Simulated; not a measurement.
# Simulated STM of Pd(100)-(3x1)-Ge, top site, part 3 of 3

Wanted: filled- and empty-state images of Pd(100)-(3x1)-Ge, top site.

Plane-wave DFT, PBEsol, built-in PAW (the session's first sound run).

So far, work function, upper face (eV): step 2 (relaxation) 4.61.

## 3. Band densities for the images (continued)

Level of this step: plane-wave DFT, PBEsol, built-in PAW; Tersoff-Hamann images.

Band density in the ca plane at fractional y = 0.000, with atoms of Pd and Ge within 0.2 Å of it.

Ten steps, logarithmic in the rise over the least value, from '0' (0.0 Å⁻³) to '9' (2.3 Å⁻³), each cell a mean:
```
11111268887410002577632111232100000000000000
11211135765211112456532222222100000000000000
12221113432111111233221222221000000000000000
22221111221011111122222111110000000000000000
12221123443111111245432211000000000000000000
11111246775311112578764210000000000000000000
11111368997410014799975310000000000000000000
11111368998420014799985310000000000000000000
11111246876311012578764210000000000000000000
12221124543111111245442100000000000000000000
22221111221011110122222100000000000000000000
12221112332111111123332100000000000000000000
12211135764211111466653210000000000000000000
11111258887410013689874210000000000000000000
11111368998520014799985310000000000000000000
11111257886410013689874210000000000000000000
12221135664211111456653211000000000000000000
12221112321111111123322111100000000000000000
22221112221111111122221122211000000000000000
12221124553211111344322222221000000000000000
11111257886311112577632211232100000000000000
11111368998520002578632111132100000000000000
```
Columns run along c (16.0 Å, from fractional 0.29 to 0.92 of the cell), rows up along a (8.3 Å). Atoms in or near the plane, at fractional coordinates: Pd at (0.41, 0.00), Pd at (0.41, 0.33), Pd at (0.41, 0.67), Pd at (0.56, 0.00), Pd at (0.56, 0.33), Pd at (0.56, 0.67), Ge at (0.65, 0.00).

By hand: a state at energy E under a flat barrier decays with κ = 0.512 √(barrier in eV) Å⁻¹. For the window at +0.2 V the mean barrier is 4.60 − (+0.10) = 4.50 eV, so κ = 1.09 Å⁻¹ for states at the zone centre; the fit gives 1.20 Å⁻¹. It is larger, as for states with momentum along the surface, which decay faster.

Over the biases and setpoints the corrugation runs from 1.3 to 1.6 Å.

## 4. A changed input

A run with a changed input: it repeats the earlier run that gave the images with kpoints.mp_grid.grid from [8, 22, 1] to [2, 6, 1]; its output block differs too.

input.yaml reads:

```yaml
crystal:
  lattice:
    - [8.2519361364, 0.0, 0.0]
    - [0.0, 2.7506453788, 0.0]
    - [0.0, 0.0, 25.476292108]
  atoms:
    - { symbol: Pd, position: [0.16666667, 0.5, 0.3336435288] }
    - { symbol: Pd, position: [0.5, 0.5, 0.3336435288] }
    - { symbol: Pd, position: [0.83333333, 0.5, 0.3336435288] }
    - { symbol: Pd, position: [0.0, 0.0, 0.4099890186] }
    - { symbol: Pd, position: [0.33333333, 0.0, 0.4099890186] }
    - { symbol: Pd, position: [0.66666667, 0.0, 0.4099890186] }
    - { symbol: Pd, position: [0.1713200999, 0.5, 0.4847179266] }
    - { symbol: Pd, position: [0.5, 0.5, 0.4873826517] }
    - { symbol: Pd, position: [0.8286799001, 0.5, 0.4847179266] }
    - { symbol: Pd, position: [0.0, 0.0, 0.5567694805] }
    - { symbol: Pd, position: [0.3307108544, 0.0, 0.5631168267] }
    - { symbol: Pd, position: [0.6692891456, 0.0, 0.5631168267] }
    - { symbol: Ge, position: [0.0, 0.0, 0.6465498711] }
kpoints:
  mp_grid: { grid: [2, 6, 1] }
hamiltonian:
  xc: pbesol
scf:
  occupations: { method: fermi_dirac, width: 0.05 }
  convergence: { dr2_threshold: 1.0e-09 }
  n_extra_bands: 26
efield:
  axis: 3
  dipole_correction: true
  ramp_position: 0.97
  ramp_width: 0.06
output:
  band_densities: [{ e_range: [-0.7, 0] }, { e_range: [0, 0.7] }]
  write_potential: true
  write_density: true
  volumetric_format: npy
```

Started as:

```
> dft run input.yaml --threads 4 --pin off --max-ram 6144MiB --backend cpu --events-out ev --progress --plain --runs-dir out
```

Numbers of over 12 decimals in the logs are rounded to 6 here.

The program printed:

```text
[...]
Crystal: 13 atoms, lattice volume = 578.265 Å³
Basis set: ecut = 420 eV, 11359 PW (Γ)
Bands: 141, of which v1, the nominal top of the filled ones, is band 115 counted from 1 (114 counted from 0)
Symmetry: 4 space group operations
[...]
k-points: 8 of 12
[...]
SCF iter   1: F=—  HF=-87128.275897 eV  |F-HF|=—  |Δ(HF+E_count)|=         —  Δρ=1.22e-2  dr2=4.15e0  ethr=1.77e-3  p=0.096 e·Å  D=3.00e-2 V/Å  ΔV_dip=-0.77 eV  dr2_dipole=8.80e-1  V_vac-E_F(+/−)=4.17/4.93 eV  ⟨swp⟩=7.4  Hψ=4759  notcnv=0  defer=65
[...]
SCF iter  17: F=-87128.116199 eV  HF=-87128.116199 eV  |F-HF|=4.51e-10  |Δ(HF+E_count)|=   3.94e-9  Δρ=2.58e-7  dr2=8.52e-10  ethr=1.00e-12  p=0.093 e·Å  D=2.91e-2 V/Å  ΔV_dip=-0.74 eV  dr2_dipole=4.17e-12  V_vac-E_F(+/−)=4.47/5.21 eV  ⟨swp⟩=15.9  Hψ=4406  notcnv=0
SCF 1 converged in 17 iterations: F = -87128.116199 eV  dr2 = 8.52e-10
[...]
SCF converged after 17 iterations
Free energy (F): -87128.116199 eV
[...]
Internal energy: -87127.880251 eV  (E = F + TS)
E sigma→0 (E₀):  -87127.998225 eV
Entropy (-TS):   -0.235948 eV (-18.150 meV/atom)
Fermi energy:    3.189309 eV
Dipole field:    D = 0.029109 V/Å  (p = 0.093022 e·Å, saw-weighted, corrected)
Work function:   Φ+ = 4.4684 eV   Φ− = 5.2100 eV
[...]
--- Band table (eV; the first three rows and the last of 8) ---
  k-point 0: bands = [... 111 lower, 2.8415, 2.8550, 3.0009, 3.0832, 3.1179, 3.1588, 3.1815, 3.2028, ... 22 higher]
  k-point 1: bands = [... 111 lower, 2.7502, 2.7815, 2.8654, 3.0505, 3.0773, 3.1157, 3.1880, 3.3229, ... 22 higher]
  k-point 2: bands = [... 111 lower, 2.8630, 3.0902, 3.1517, 3.1731, 3.2120, 3.4711, 3.6169, 3.7758, ... 22 higher]
  k-point 7: bands = [... 111 lower, 3.4833, 3.5279, 3.6913, 3.8668, 5.4681, 5.8771, 5.9749, 5.9790, ... 22 higher]
--- Band densities, each state counted as filled ---
  window                                       electrons  max residual (eV)  cut levels
  e_range: [-0.7, 0]                           19.500000             3.6e-6           0
  e_range: [0, 0.7]                             8.000000             3.8e-4           0
```

The job ended after 48 s (4 threads of Arm Neoverse N1, shared host; peak memory 2 GiB; 3.1 min of CPU time).

| quantity | this run | earlier run | difference |
| --- | --- | --- | --- |
| work function, upper face (eV) | 4.468 | 4.600 | -0.13 |
| work function, lower face (eV) | 5.210 | 5.233 | -0.023 |
| dipole along the normal (e·Å) | 0.09302 | 0.07949 | 0.014 |
| decay constant at -0.7 V (Å⁻¹) | 1.200 | 1.233 | -0.033 |
| decay constant at +0.7 V (Å⁻¹) | 1.144 | 1.141 | 0.0024 |

What moves beyond 0.01 in its unit (for the dipole 0.5 % and 5e-5 e·Å): dipole along the normal (+0.0135 e·Å), work function, upper face (-0.131 eV), decay constant at -0.7 V (-0.0328 Å⁻¹) and work function, lower face (-0.0233 eV).

The change shows in the results, which are not taken further.

## 5. The same run with other settings: efield.ramp_width = 0.15

Another changed input: it repeats the earlier run that gave the images with efield.ramp_width from 0.06 to 0.15; its output block differs too.

input.yaml, as its differences from that of step 4:

```diff
@@ -20,3 +20,3 @@
 kpoints:
-  mp_grid: { grid: [2, 6, 1] }
+  mp_grid: { grid: [8, 22, 1] }
 hamiltonian:
@@ -31,3 +31,3 @@
   ramp_position: 0.97
-  ramp_width: 0.06
+  ramp_width: 0.15
 output:
```

The program printed:

```text
[...]
Crystal: 13 atoms, lattice volume = 578.265 Å³
Basis set: ecut = 420 eV, 11359 PW (Γ)
Bands: 141, of which v1, the nominal top of the filled ones, is band 115 counted from 1 (114 counted from 0)
Symmetry: 4 space group operations
[...]
k-points: 60 of 176
[...]
SCF iter   1: F=—  HF=-87128.399078 eV  |F-HF|=—  |Δ(HF+E_count)|=         —  Δρ=1.34e-2  dr2=7.92e0  ethr=1.77e-3  p=0.101 e·Å  D=3.16e-2 V/Å  ΔV_dip=-0.81 eV  dr2_dipole=2.14e0  V_vac-E_F(+/−)=4.15/4.96 eV  ⟨swp⟩=7.8  Hψ=36171  notcnv=0  defer=441
[...]
SCF iter  17: F=-87128.179353 eV  HF=-87128.179353 eV  |F-HF|=5.38e-10  |Δ(HF+E_count)|=   1.92e-9  Δρ=1.39e-7  dr2=2.76e-10  ethr=1.00e-12  p=0.079 e·Å  D=2.49e-2 V/Å  ΔV_dip=-0.63 eV  dr2_dipole=1.40e-11  V_vac-E_F(+/−)=4.60/5.23 eV  ⟨swp⟩=15.4  Hψ=32627  notcnv=0
SCF 1 converged in 17 iterations: F = -87128.179353 eV  dr2 = 2.76e-10
[...]
SCF converged after 17 iterations
Free energy (F): -87128.179353 eV
[...]
Internal energy: -87127.952043 eV  (E = F + TS)
E sigma→0 (E₀):  -87128.065698 eV
Entropy (-TS):   -0.227310 eV (-17.485 meV/atom)
Fermi energy:    3.161789 eV
Dipole field:    D = 0.024871 V/Å  (p = 0.079482 e·Å, saw-weighted, corrected)
Work function:   Φ+ = 4.5996 eV   Φ− = 5.2331 eV
[...]
--- Band table (eV; the first three rows and the last of 60) ---
  k-point 0: bands = [... 111 lower, 2.8011, 2.8124, 2.9648, 3.0478, 3.0847, 3.1243, 3.1543, 3.1632, ... 22 higher]
  k-point 1: bands = [... 111 lower, 2.8241, 2.8334, 2.9215, 3.0201, 3.0465, 3.0857, 3.1134, 3.1389, ... 22 higher]
  k-point 2: bands = [... 111 lower, 2.8006, 2.8210, 2.8495, 2.9160, 3.0121, 3.0426, 3.0809, 3.1054, ... 22 higher]
  k-point 59: bands = [... 111 lower, 3.4359, 3.4742, 3.6459, 3.8159, 5.5831, 5.8996, 5.9467, 5.9532, ... 22 higher]
--- Band densities, each state counted as filled ---
  window                                       electrons  max residual (eV)  cut levels
  e_range: [-0.7, 0]                           20.079545             4.7e-6           0
  e_range: [0, 0.7]                             6.840909             4.5e-4           0
```

The job ended after 7.4 min (4 threads; peak memory 5.2 GiB).

Numbers from this step:

```yaml
dipole_along_the_normal: 0.07948 e·Å
step_between_the_vacuum_levels: -0.6335 eV
```

| quantity | this run | earlier run | difference |
| --- | --- | --- | --- |
| work function, upper face (eV) | 4.600 | 4.600 | 3.4e-5 |
| work function, lower face (eV) | 5.233 | 5.233 | -1.4e-4 |
| dipole along the normal (e·Å) | 0.07948 | 0.07949 | -9.6e-6 |
| decay constant at -0.7 V (Å⁻¹) | 1.233 | 1.233 | 4.0e-6 |
| decay constant at +0.7 V (Å⁻¹) | 1.141 | 1.141 | -8.0e-6 |

Nothing in the table moves by 0.01 in its unit (for the dipole 0.5 % and 5e-5 e·Å).

## 6. What came out

| Quantity | Value |
| --- | --- |
| work function | 4.60 eV |
| filled states, sample bias -0.2 V, setpoint the mean density at 4 Å | corrugation 1.6 Å, highest over Ge |
| filled states, sample bias -0.7 V, setpoint the mean density at 4 Å | corrugation 1.4 Å, highest over Ge |
| filled states, sample bias -1.5 V, setpoint the mean density at 4 Å | corrugation 1.5 Å, highest over Ge |
| empty states, sample bias +0.2 V, setpoint the mean density at 4 Å | corrugation 1.3 Å, highest over Ge |
| empty states, sample bias +0.7 V, setpoint the mean density at 4 Å | corrugation 1.6 Å, highest over Ge |
| empty states, sample bias +1.5 V, setpoint the mean density at 4 Å | corrugation 1.6 Å, highest over Ge |

The bright spots lie over Ge in the filled states and over Ge in the empty states, with corrugations from 1.3 to 1.6 Å. Between 3 and 5 Å the density falls as exp(−2κz) with κ from 1.10 to 1.27 Å⁻¹, so the current drops by a factor of 9.0 to 13 per ångström. The Tersoff-Hamann model takes an s-wave tip and leaves out forces between tip and sample. Images nearer than 3 Å are at the edge of what it can describe. The in-plane cell was held at the value typed in, not relaxed. Spin-orbit coupling is left out, which matters for the bands of elements this heavy.

[Logs are printed without paths, hosts, clocks, repeated set-up lines and the standing remarks that a program may print on its own settings, such as how far it seeks lower states.]

[Hosts, paths, dates, database ids (printed as entryN), source tags and the programs' standing remarks are cut or masked in the printed files.]
